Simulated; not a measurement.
**Ag(100) / 5 layers LiH / Ag(100): current against voltage**

How does Ag(100) / 5 layers LiH / Ag(100) conduct as the bias rises, and where does the voltage fall?

Method: plane-wave DFT, PBE+D3(BJ), PAW files; relaxation of a short slab with its lowest layers held; PAW set soft_1, in the first sound run; inputs show where later runs differ.

### 1. The starting structure

The cell holds 18 atoms: 8 Ag, 5 H and 5 Li. Its edges and angles: a = 2.889 Å, b = 2.889 Å, c = 41.218 Å, α = 90.0°, β = 90.0°, γ = 90.0°. It derives from LiH and Ag. Vacuum lies along c.

### 2. Relaxation of a short slab

The distances at the junction aren't known in advance. A short slab of four layers a side finds them cheaply; its lowest layers are held. D3(BJ) dispersion is added in case the barrier binds weakly; it also acts between the metal's atoms, where it tends to overbind.

input.yaml

```yaml
crystal:
  lattice:
    - [2.8893797293, 0.0, 0.0]
    - [0.0, 2.8893797293, 0.0]
    - [0.0, 0.0, 41.218205012]
  atoms:
    - { symbol: Ag, position: [0.5, 0.5, 0.1455667465] }
    - { symbol: Ag, position: [0.0, 0.0, 0.1951346498] }
    - { symbol: Ag, position: [0.5, 0.5, 0.2447025531] }
    - { symbol: Ag, position: [0.0, 0.0, 0.2942704564] }
    - { symbol: H, position: [0.0, 0.0, 0.3646277172] }
    - { symbol: Li, position: [0.5, 0.5, 0.3646277172] }
    - { symbol: H, position: [0.5, 0.5, 0.4141180153] }
    - { symbol: Li, position: [0.0, 0.0, 0.4141180153] }
    - { symbol: H, position: [0.0, 0.0, 0.4636083134] }
    - { symbol: Li, position: [0.5, 0.5, 0.4636083134] }
    - { symbol: H, position: [0.5, 0.5, 0.5130986115] }
    - { symbol: Li, position: [0.0, 0.0, 0.5130986115] }
    - { symbol: H, position: [0.0, 0.0, 0.5625889096] }
    - { symbol: Li, position: [0.5, 0.5, 0.5625889096] }
    - { symbol: Ag, position: [0.0, 0.0, 0.6329461704] }
    - { symbol: Ag, position: [0.5, 0.5, 0.6825140737] }
    - { symbol: Ag, position: [0.0, 0.0, 0.732081977] }
    - { symbol: Ag, position: [0.5, 0.5, 0.7816498803] }
kpoints:
  mp_grid: { grid: [9, 9, 1] }
hamiltonian:
  xc: pbe
  dispersion: d3bj
  pseudopotentials: { kind: paw, paw: { folder: soft_1 } }
scf:
  occupations: { method: fermi_dirac, width: 0.1 }
relax:
  f_tol: 0.03
  max_steps: 80
  constraints: [{ sites: [0, 1] }]
output:
  write_potential: true
  write_density: true
  volumetric_format: npy
```

Launch:

```console
> dft run input.yaml --threads 4 --pin off --max-ram 15360MiB --backend cpu --events-out ev --progress --plain --runs-dir out
```

Numbers of over 12 decimals in the logs are rounded to 6 here.

The program printed:

```text
Warning: crystal.symmetry: narrowed to the stabiliser of the relax constraints — unitary ops 16 → 8; lowered at sites 0, 1, 16, 17 (the operations that carried what is held of a site onto what its image site leaves free; the constrained walk keeps no symmetry that its constraints do not admit)
Engine: dft, x86_64-unknown-linux-gnu
Pseudopotentials: kind: paw
Pseudopotential: Ag, paw, valence charge 19, recommended cutoff 420 eV (normal), soft_1/Ag.paw
Pseudopotential: H, paw, valence charge 1, recommended cutoff 420 eV (normal), soft_1/H.paw
Pseudopotential: Li, paw, valence charge 3, recommended cutoff 420 eV (normal), soft_1/Li.paw
Functional definition: PBE
  parameter kappa = 0.804
  parameter beta = 0.066725
  exchange = pbe_x(kappa = kappa, mu = beta*pi^2/3)
  correlation = pbe_c(beta = beta)
Crystal: 18 atoms, lattice volume = 344.111 Å³
Basis set: ecut = 420 eV, 6669 PW (Γ), exchange–correlation on 40×40×576 points (8 copies of the dense FFT grid, shifted against one another)
Bands: 104, of which v1, the nominal top of the filled ones, is band 86 counted from 1 (85 counted from 0)
Symmetry: 8 space group operations
k-points: 15 of 81
Non-local potential: Ag, projectors of the file, l = 0: 3, l = 1: 2, l = 2: 2, l = 3: 1
Non-local potential: H, projectors of the file, l = 0: 2, l = 1: 1
Non-local potential: Li, projectors of the file, l = 0: 3, l = 1: 2, l = 2: 1
PAW form: soft (Blöchl's): semilocal exchange-correlation on the pseudo side does not see the compensation charge
PAW one-centre angular grid: Ag, 590 points (default); XC on 64 Gauss nodes
PAW one-centre angular grid: H, 110 points (default); XC on 64 Gauss nodes
PAW one-centre angular grid: Li, 110 points (default); XC on 96 Gauss nodes
Initial density: superposition of atomic densities (neutral atoms: chi_scale 0, normalization atom)
Initial wavefunctions: pseudopotential atomic-orbital guess
Functional: x = pbe(κ = 0.804, μ = 0.219515), c = pbe(β = 0.066725)
SCF iter   1: F=—  HF=-61842.184593 eV  |F-HF|=—  |Δ(HF+E_count)|=         —  Δρ=6.43e-2  dr2=2.51e2  ethr=3.10e-3  ⟨swp⟩=9.5  Hψ=7256  notcnv=0  defer=25
preconditioner: auto → LDOS  [metal: Δε(μ)=0.033 eV  Ē_g=6.763 eV  σ=0.100 eV  W_gap=0.08  n_scr=90 (ndim 8)  ℏωp=19.8 eV  f_vac=0.291  D(μ)=7.75/eV (n_scr^D=26)  β→1.0]
SCF iter   2: F=—  HF=-61838.400636 eV  |F-HF|=—  |Δ(HF+E_count)|=    3.78e0  Δρ=4.64e-2  dr2=3.83e1  ethr=3.10e-3  ⟨swp⟩=2.9  Hψ=3369  notcnv=0  defer=71
SCF iter   3: F=—  HF=-61836.646068 eV  |F-HF|=—  |Δ(HF+E_count)|=    1.75e0  Δρ=3.23e-2  dr2=9.37e0  ethr=3.10e-3  ⟨swp⟩=2.2  Hψ=3262  notcnv=0  defer=74
SCF iter   4: F=—  HF=-61835.647437 eV  |F-HF|=—  |Δ(HF+E_count)|=   9.99e-1  Δρ=4.33e-3  dr2=2.33e0  ethr=3.10e-3  ⟨swp⟩=2.4  Hψ=2686  notcnv=0  defer=77
SCF iter   5: F=—  HF=-61835.505683 eV  |F-HF|=—  |Δ(HF+E_count)|=   1.42e-1  Δρ=4.24e-3  dr2=9.13e-1  ethr=1.36e-3  ⟨swp⟩=2.1  Hψ=1936  notcnv=0  defer=96
SCF iter   6: F=—  HF=-61835.416415 eV  |F-HF|=—  |Δ(HF+E_count)|=   8.93e-2  Δρ=2.59e-3  dr2=3.37e-1  ethr=5.31e-4  ⟨swp⟩=2.5  Hψ=1780  notcnv=0  defer=93
SCF iter   7: F=—  HF=-61835.382866 eV  |F-HF|=—  |Δ(HF+E_count)|=   3.35e-2  Δρ=1.55e-3  dr2=5.56e-2  ethr=1.96e-4  ⟨swp⟩=2.1  Hψ=1772  notcnv=0  defer=85
SCF iter   8: F=—  HF=-61835.376736 eV  |F-HF|=—  |Δ(HF+E_count)|=   6.13e-3  Δρ=6.19e-4  dr2=1.31e-2  ethr=3.23e-5  ⟨swp⟩=2.0  Hψ=2191  notcnv=0  defer=87
SCF iter   9: F=—  HF=-61835.375366 eV  |F-HF|=—  |Δ(HF+E_count)|=   1.37e-3  Δρ=1.50e-4  dr2=5.42e-4  ethr=7.59e-6  ⟨swp⟩=1.8  Hψ=1677  notcnv=0  defer=88
SCF iter  10: F=—  HF=-61835.375307 eV  |F-HF|=—  |Δ(HF+E_count)|=   5.97e-5  Δρ=7.39e-5  dr2=4.03e-5  ethr=3.15e-7  ⟨swp⟩=2.0  Hψ=2356  notcnv=0  defer=90
SCF iter  11: F=-61835.375305 eV  HF=-61835.375306 eV  |F-HF|=1.69e-6  |Δ(HF+E_count)|=   1.33e-7  Δρ=2.59e-5  dr2=2.75e-6  ethr=1.31e-8  ⟨swp⟩=11.1  Hψ=13720  notcnv=0
SCF 1 converged in 11 iterations: F = -61835.375305 eV  dr2 = 2.75e-6
  greatest PAW one-centre occupation: 1.001 electrons in one spin orbital (limit 2), on the Ag atom at site 2 (counted from 0), in its partial waves of l = 0
relax step   1: F+E_penalty+E_count = -61835.37530474 eV  Δ(F+E_penalty+E_count) = +0.000e0 eV  max|allowed force component| = 3.334e-1 eV/Å  Δτ_max = 0.0000 Å  (11 SCF iters, dr2 threshold 2.25e-5 eV, accepted)
Initial density: handed on by an earlier stage of this run
Initial wavefunctions: those handed on with the density
iter 1 solved again at ethr=6.51e-5 eV; its pass at ethr=3.10e-3 eV (dr2=1.12e-1 eV) is discarded
SCF iter   1: F=—  HF=-61835.519882 eV  |F-HF|=—  |Δ(HF+E_count)|=         —  Δρ=4.62e-3  dr2=1.19e-1  ethr=6.51e-5  ⟨swp⟩=1.4  Hψ=5477  notcnv=0  defer=101
preconditioner: auto → LDOS  [metal: Δε(μ)=0.107 eV  Ē_g=8.638 eV  σ=0.100 eV  W_gap=0.26  n_scr=90 (ndim 8)  ℏωp=19.8 eV  f_vac=0.291  D(μ)=2.10/eV (n_scr^D=12)  β→1.0]
SCF iter   2: F=—  HF=-61835.504789 eV  |F-HF|=—  |Δ(HF+E_count)|=   1.51e-2  Δρ=3.33e-3  dr2=6.64e-2  ethr=6.51e-5  ⟨swp⟩=2.1  Hψ=2791  notcnv=0  defer=101
SCF iter   3: F=—  HF=-61835.489792 eV  |F-HF|=—  |Δ(HF+E_count)|=   1.50e-2  Δρ=6.19e-4  dr2=1.74e-3  ethr=3.86e-5  ⟨swp⟩=2.2  Hψ=2626  notcnv=0  defer=101
SCF iter   4: F=—  HF=-61835.489833 eV  |F-HF|=—  |Δ(HF+E_count)|=   4.12e-5  Δρ=5.22e-4  dr2=9.38e-4  ethr=1.01e-6  ⟨swp⟩=2.7  Hψ=2894  notcnv=0  defer=101
SCF iter   5: F=—  HF=-61835.489608 eV  |F-HF|=—  |Δ(HF+E_count)|=   2.25e-4  Δρ=1.12e-4  dr2=9.43e-5  ethr=5.45e-7  ⟨swp⟩=2.1  Hψ=2161  notcnv=0  defer=101
SCF iter   6: F=—  HF=-61835.489599 eV  |F-HF|=—  |Δ(HF+E_count)|=   8.89e-6  Δρ=4.03e-5  dr2=1.06e-5  ethr=5.48e-8  ⟨swp⟩=2.0  Hψ=2167  notcnv=0  defer=101
SCF iter   7: F=-61835.489597 eV  HF=-61835.489598 eV  |F-HF|=7.07e-7  |Δ(HF+E_count)|=   8.69e-7  Δρ=1.05e-5  dr2=9.00e-7  ethr=4.04e-9  ⟨swp⟩=10.6  Hψ=11468  notcnv=0
SCF 2 converged in 7 iterations: F = -61835.489597 eV  dr2 = 9.00e-7
  Residual-converged pass: ⟨swp⟩=1.0  Hψ=1620  notcnv=0  max |occ|·‖R‖ = 7.0e-9 eV (tolerance 1.0e-8 eV)  dr2=9.00e-7  dr2_onsite=2.91e-8  max |Δocc| = 1.1e-11
  greatest PAW one-centre occupation: 1.001 electrons in one spin orbital (limit 2), on the Ag atom at site 16 (counted from 0), in its partial waves of l = 0
relax step   2: F+E_penalty+E_count = -61835.48959746 eV  Δ(F+E_penalty+E_count) = -1.143e-1 eV  max|allowed force component| = 1.597e-1 eV/Å  Δτ_max = 0.1948 Å  (7 SCF iters, dr2 threshold 6.95e-6 eV, accepted)
SCF iter   1: F=—  HF=-61835.650305 eV  |F-HF|=—  |Δ(HF+E_count)|=         —  Δρ=6.00e-3  dr2=2.40e-1  ethr=9.89e-4  ⟨swp⟩=6.2  Hψ=4109  notcnv=0  defer=96
[...]
relax step   9: F+E_penalty+E_count = -61835.96244791 eV  Δ(F+E_penalty+E_count) = -5.729e-2 eV  max|allowed force component| = 5.515e-2 eV/Å  Δτ_max = 0.1942 Å  (8 SCF iters, dr2 threshold 2.33e-6 eV, accepted)
relax step  10: F+E_penalty+E_count = -61836.01743391 eV  Δ(F+E_penalty+E_count) = -5.499e-2 eV  max|allowed force component| = 5.106e-2 eV/Å  Δτ_max = 0.1944 Å  (8 SCF iters, dr2 threshold 1.27e-6 eV, accepted)
relax step  11: F+E_penalty+E_count = -61836.06197314 eV  Δ(F+E_penalty+E_count) = -4.454e-2 eV  max|allowed force component| = 4.535e-2 eV/Å  Δτ_max = 0.1937 Å  (8 SCF iters, dr2 threshold 1.09e-6 eV, accepted)
relax step  12: F+E_penalty+E_count = -61836.10000059 eV  Δ(F+E_penalty+E_count) = -3.803e-2 eV  max|allowed force component| = 5.022e-2 eV/Å  Δτ_max = 0.1951 Å  (8 SCF iters, dr2 threshold 1.62e-6 eV, accepted)
relax step  13: F+E_penalty+E_count = -61836.11167094 eV  Δ(F+E_penalty+E_count) = -1.167e-2 eV  max|allowed force component| = 2.010e-1 eV/Å  Δτ_max = 0.1966 Å  (8 SCF iters, dr2 threshold 1.99e-6 eV, accepted)
relax step  14: F+E_penalty+E_count = -61836.13749595 eV  Δ(F+E_penalty+E_count) = -2.583e-2 eV  max|allowed force component| = 7.309e-2 eV/Å  Δτ_max = 0.1907 Å  (7 SCF iters, dr2 threshold 4.04e-5 eV, accepted)
relax step  15: F+E_penalty+E_count = -61836.13681362 eV  Δ(F+E_penalty+E_count) = +6.823e-4 eV  max|allowed force component| = 1.988e-1 eV/Å  Δτ_max = 0.1942 Å  (9 SCF iters, rejected (line search))
relax step  16: F+E_penalty+E_count = -61836.14238496 eV  Δ(F+E_penalty+E_count) = -4.889e-3 eV  max|allowed force component| = 1.120e-2 eV/Å  Δτ_max = 0.0942 Å  (9 SCF iters, accepted)
SCF iter   1: F=—  HF=-61836.151826 eV  |F-HF|=—  |Δ(HF+E_count)|=         —  Δρ=2.88e-3  dr2=7.05e-2  ethr=2.47e-4  ⟨swp⟩=4.0  Hψ=3321  notcnv=0  defer=104
preconditioner: auto → LDOS  [metal: Δε(μ)=0.078 eV  Ē_g=8.691 eV  σ=0.100 eV  W_gap=0.19  n_scr=90 (ndim 8)  ℏωp=19.8 eV  f_vac=0.348  D(μ)=3.56/eV (n_scr^D=16)  β→1.0]
SCF iter   2: F=—  HF=-61836.148098 eV  |F-HF|=—  |Δ(HF+E_count)|=   3.73e-3  Δρ=1.87e-3  dr2=2.94e-2  ethr=4.10e-5  ⟨swp⟩=2.0  Hψ=2987  notcnv=0  defer=108
SCF iter   3: F=—  HF=-61836.143122 eV  |F-HF|=—  |Δ(HF+E_count)|=   4.98e-3  Δρ=5.29e-4  dr2=1.50e-3  ethr=1.71e-5  ⟨swp⟩=2.0  Hψ=2668  notcnv=0  defer=108
SCF iter   4: F=—  HF=-61836.142878 eV  |F-HF|=—  |Δ(HF+E_count)|=   2.44e-4  Δρ=2.18e-4  dr2=4.38e-4  ethr=8.70e-7  ⟨swp⟩=2.7  Hψ=2744  notcnv=0  defer=108
SCF iter   5: F=—  HF=-61836.142843 eV  |F-HF|=—  |Δ(HF+E_count)|=   3.44e-5  Δρ=8.51e-5  dr2=1.31e-4  ethr=2.55e-7  ⟨swp⟩=2.0  Hψ=2346  notcnv=0  defer=108
SCF iter   6: F=—  HF=-61836.142816 eV  |F-HF|=—  |Δ(HF+E_count)|=   2.70e-5  Δρ=1.60e-5  dr2=1.29e-5  ethr=7.63e-8  ⟨swp⟩=1.9  Hψ=1710  notcnv=0  defer=108
SCF iter   7: F=—  HF=-61836.142886 eV  |F-HF|=—  |Δ(HF+E_count)|=   7.02e-5  Δρ=8.07e-6  dr2=1.69e-6  ethr=7.50e-9  ⟨swp⟩=2.0  Hψ=2266  notcnv=0  defer=108
SCF iter   8: F=-61836.142886 eV  HF=-61836.142886 eV  |F-HF|=1.79e-8  |Δ(HF+E_count)|=   5.70e-8  Δρ=1.87e-6  dr2=5.00e-8  ethr=5.81e-11  ⟨swp⟩=8.7  Hψ=10684  notcnv=0
SCF 17 converged in 8 iterations: F = -61836.142886 eV  dr2 = 5.00e-8
relax step  17: F+E_penalty+E_count = -61836.14288642 eV  Δ(F+E_penalty+E_count) = -5.015e-4 eV  max|allowed force component| = 5.089e-3 eV/Å  Δτ_max = 0.0537 Å  (8 SCF iters, accepted)
NSCF: frozen V_eff on 15 k-points
the band table was solved once a step of the walk had ended and its energy, with any forces and stress, was formed, with the checks that follow a solve (8019 applications of the Hamiltonian). They found nothing against the state; the energy, forces and stress were not computed again (output.eigenvalues in the input reference)
WARN: The input density's exchange-correlation potential varies sharply where the density is thin. Do not read a vacuum level from v_tot or v_xc, or from such a field of the output density. On a cell that repeats whose density bears no net charge and no dipole along the vacuum's axis use v_es (v_loc + v_h of the components); under efield.dipole_correction with no amplitude use v_es + v_field, which holds any external [...]
SCF converged after 8 iterations
Free energy (F): -61836.142886 eV
Harris-Foulkes:  -61836.142886 eV  (|F-HF|=1.79e-8)
Internal energy: -61836.035287 eV  (E = F + TS)
E sigma→0 (E₀):  -61836.089087 eV
Entropy (-TS):   -0.107600 eV (-5.978 meV/atom)
Fermi energy:    6.057360 eV
--- Per-component energies (eV) ---
  E_band       = -3996.102458
  E_kinetic    = 3894.273035
  E_local      = -236571.553213  (includes V_loc(G=0)·N_el)
  E_nonlocal   = 159.163370
  E_hartree    = 117172.227224
  E_xc         = -1363.186906
  E_vxc        = -1727.741258  (∫ρ·V_xc dr)
  E_paw        = -31767.849461  (= ΣΔE_a)
  E_vpaw       = -4094.677924  (= ΣTr[D̂ρ^β])
  E_aug_tail   = -0.000122  (compensation charges beyond the density's cutoff)
  E_ewald      = 86646.556368
  E_disp       = -5.665580  (pairwise vdW)
  E_smearing   = -0.107600  (= −TS)
  E_closure    = 0.000000  (closes the sum)
  Σ components = -61836.142886   (vs F -61836.142886, Δ=0.00e0)
--- Forces (eV/Å), atoms counted from 1 ---
  atom   1  Ag     0.00000000     0.00000000     0.01171905
  atom   2  Ag    -0.00000000     0.00000000    -0.01031290
  atom   3  Ag     0.00000000     0.00000000    -0.00131343
  atom   4  Ag     0.00000000     0.00000000    -0.00497494
  atom   5  H      0.00000000     0.00000000     0.00508860
  atom   6  Li     0.00000000     0.00000000    -0.00124522
  atom   7  H     -0.00000000     0.00000000    -0.00196068
  atom   8  Li     0.00000000     0.00000000     0.00247019
  atom   9  H      0.00000000     0.00000000    -0.00344340
  atom  10  Li     0.00000000     0.00000000     0.00342104
  atom  11  H      0.00000000     0.00000000    -0.00219961
  atom  12  Li    -0.00000000     0.00000000     0.00183298
  atom  13  H      0.00000000     0.00000000     0.00250293
  atom  14  Li     0.00000000     0.00000000     0.00080052
  atom  15  Ag    -0.00000000     0.00000000    -0.00175022
  atom  16  Ag     0.00000000     0.00000000    -0.00053562
  atom  17  Ag    -0.00000000     0.00000000     0.00092682
  atom  18  Ag    -0.00000000     0.00000000    -0.00096781
  max |Σ_I F_I| component: 5.83e-5 eV/Å
--- Band table (eV; the first three rows and the last of 15) ---
  k-point 0: bands = [... 82 lower, 3.0162, 3.0162, 3.0163, 3.0163, 3.8665, 4.1511, 6.1472, 6.4779, ... 14 higher]
  k-point 1: bands = [... 82 lower, 2.9154, 2.9768, 3.0532, 3.0532, 4.2682, 4.5014, 6.4624, 6.7976, ... 14 higher]
  k-point 2: bands = [... 82 lower, 3.0344, 3.0347, 3.0904, 3.2660, 4.9748, 5.1029, 7.2670, 7.4758, ... 14 higher]
  k-point 14: bands = [... 82 lower, 6.8197, 7.1177, 7.1546, 7.4267, 7.5953, 8.0660, 8.2337, 8.6819, ... 14 higher]
--- Relaxed structure (17 steps of the walk, 16 accepted, 0 SCFs on fresh bases) ---
  F+E_penalty+E_count = -61836.14288642 eV   max|allowed force component| = 5.089e-3 eV/Å
  atoms:
    - { symbol: Ag, position: [0.5, 0.5, 0.1455667465] }
    - { symbol: Ag, position: [0.0, 0.0, 0.1951346498] }
    - { symbol: Ag, position: [0.5, 0.5, 0.245104] }
    - { symbol: Ag, position: [0, 0.0, 0.294465] }
    - { symbol: H, position: [0, 0.0, 0.341986] }
    - { symbol: Li, position: [0.5, 0.5, 0.341126] }
    - { symbol: H, position: [0.5, 0.5, 0.388125] }
    - { symbol: Li, position: [0, 0.0, 0.388591] }
    - { symbol: H, position: [0, 0.0, 0.434914] }
    - { symbol: Li, position: [0.5, 0.5, 0.434892] }
    - { symbol: H, position: [0.5, 0.5, 0.481698] }
    - { symbol: Li, position: [0, 0.0, 0.481201] }
    - { symbol: H, position: [0, 0.0, 0.527806] }
    - { symbol: Li, position: [0.5, 0.5, 0.528689] }
    - { symbol: Ag, position: [0, 0.0, 0.575397] }
    - { symbol: Ag, position: [0.5, 0.5, 0.624758] }
    - { symbol: Ag, position: [0, 0.0, 0.674720] }
    - { symbol: Ag, position: [0.5, 0.5, 0.724203] }
```

It took 4.6 min on 4 threads of Intel Xeon Platinum 8259CL at 2.50GHz (Skylake/Cascade Lake), shared host; peak memory 1.4 GiB.

The steps of the relaxation:

```
step  energy less that of the first step (eV)  largest force component (eV/Å)
   1                                   0.0000                          0.3334
   2                                  -0.1143                          0.1597
   3                                  -0.2182                          0.1324
   4                                  -0.3128                          0.1391
   5                                  -0.3769                          0.1036
   6                                  -0.4141                          0.1885
   7                                  -0.4717                          0.1067
   8                                  -0.5299                          0.0854
   9                                  -0.5871                          0.0552
  10                                  -0.6421                          0.0511
  11                                  -0.6867                          0.0453
  12                                  -0.7247                          0.0502
  13                                  -0.7364                          0.2010
  14                                  -0.7622                          0.0731
  15                                  -0.7615                          0.1988
  16                                  -0.7671                          0.0112
  17                                  -0.7676                          0.0051
```

Relaxation step 15 was tried and not accepted.

The atoms that moved most (Å):

```
atom     dx     dy      dz  length
Ag16  0.000  0.000  -2.381   2.381
Ag15  0.000  0.000  -2.372   2.372
Ag18  0.000  0.000  -2.368   2.368
Ag17  0.000  0.000  -2.364   2.364
 H13  0.000  0.000  -1.434   1.434
Li14  0.000  0.000  -1.397   1.397
Li12  0.000  0.000  -1.315   1.315
 H11  0.000  0.000  -1.294   1.294
```

This step gave:

| Quantity | Value |
| --- | --- |
| free energy | -61836.1429 eV |
| energy at zero smearing | -61836.0891 eV |
| Fermi energy | 6.057 eV |

One spacing between layers goes from 2.90 Å at the start to 1.92 Å. The largest force component on a free atom ends at 0.0051 eV/Å, under the tolerance of 0.03, after 17 steps.

[end of part 1 of 2]

[Logs are printed without paths, hosts, clocks, repeated set-up lines and the standing remarks that a program may print on its own settings, such as how far it seeks lower states.]

[Hosts, paths, dates, database ids (printed as entryN), source tags and the programs' standing remarks are cut or masked in the printed files.]
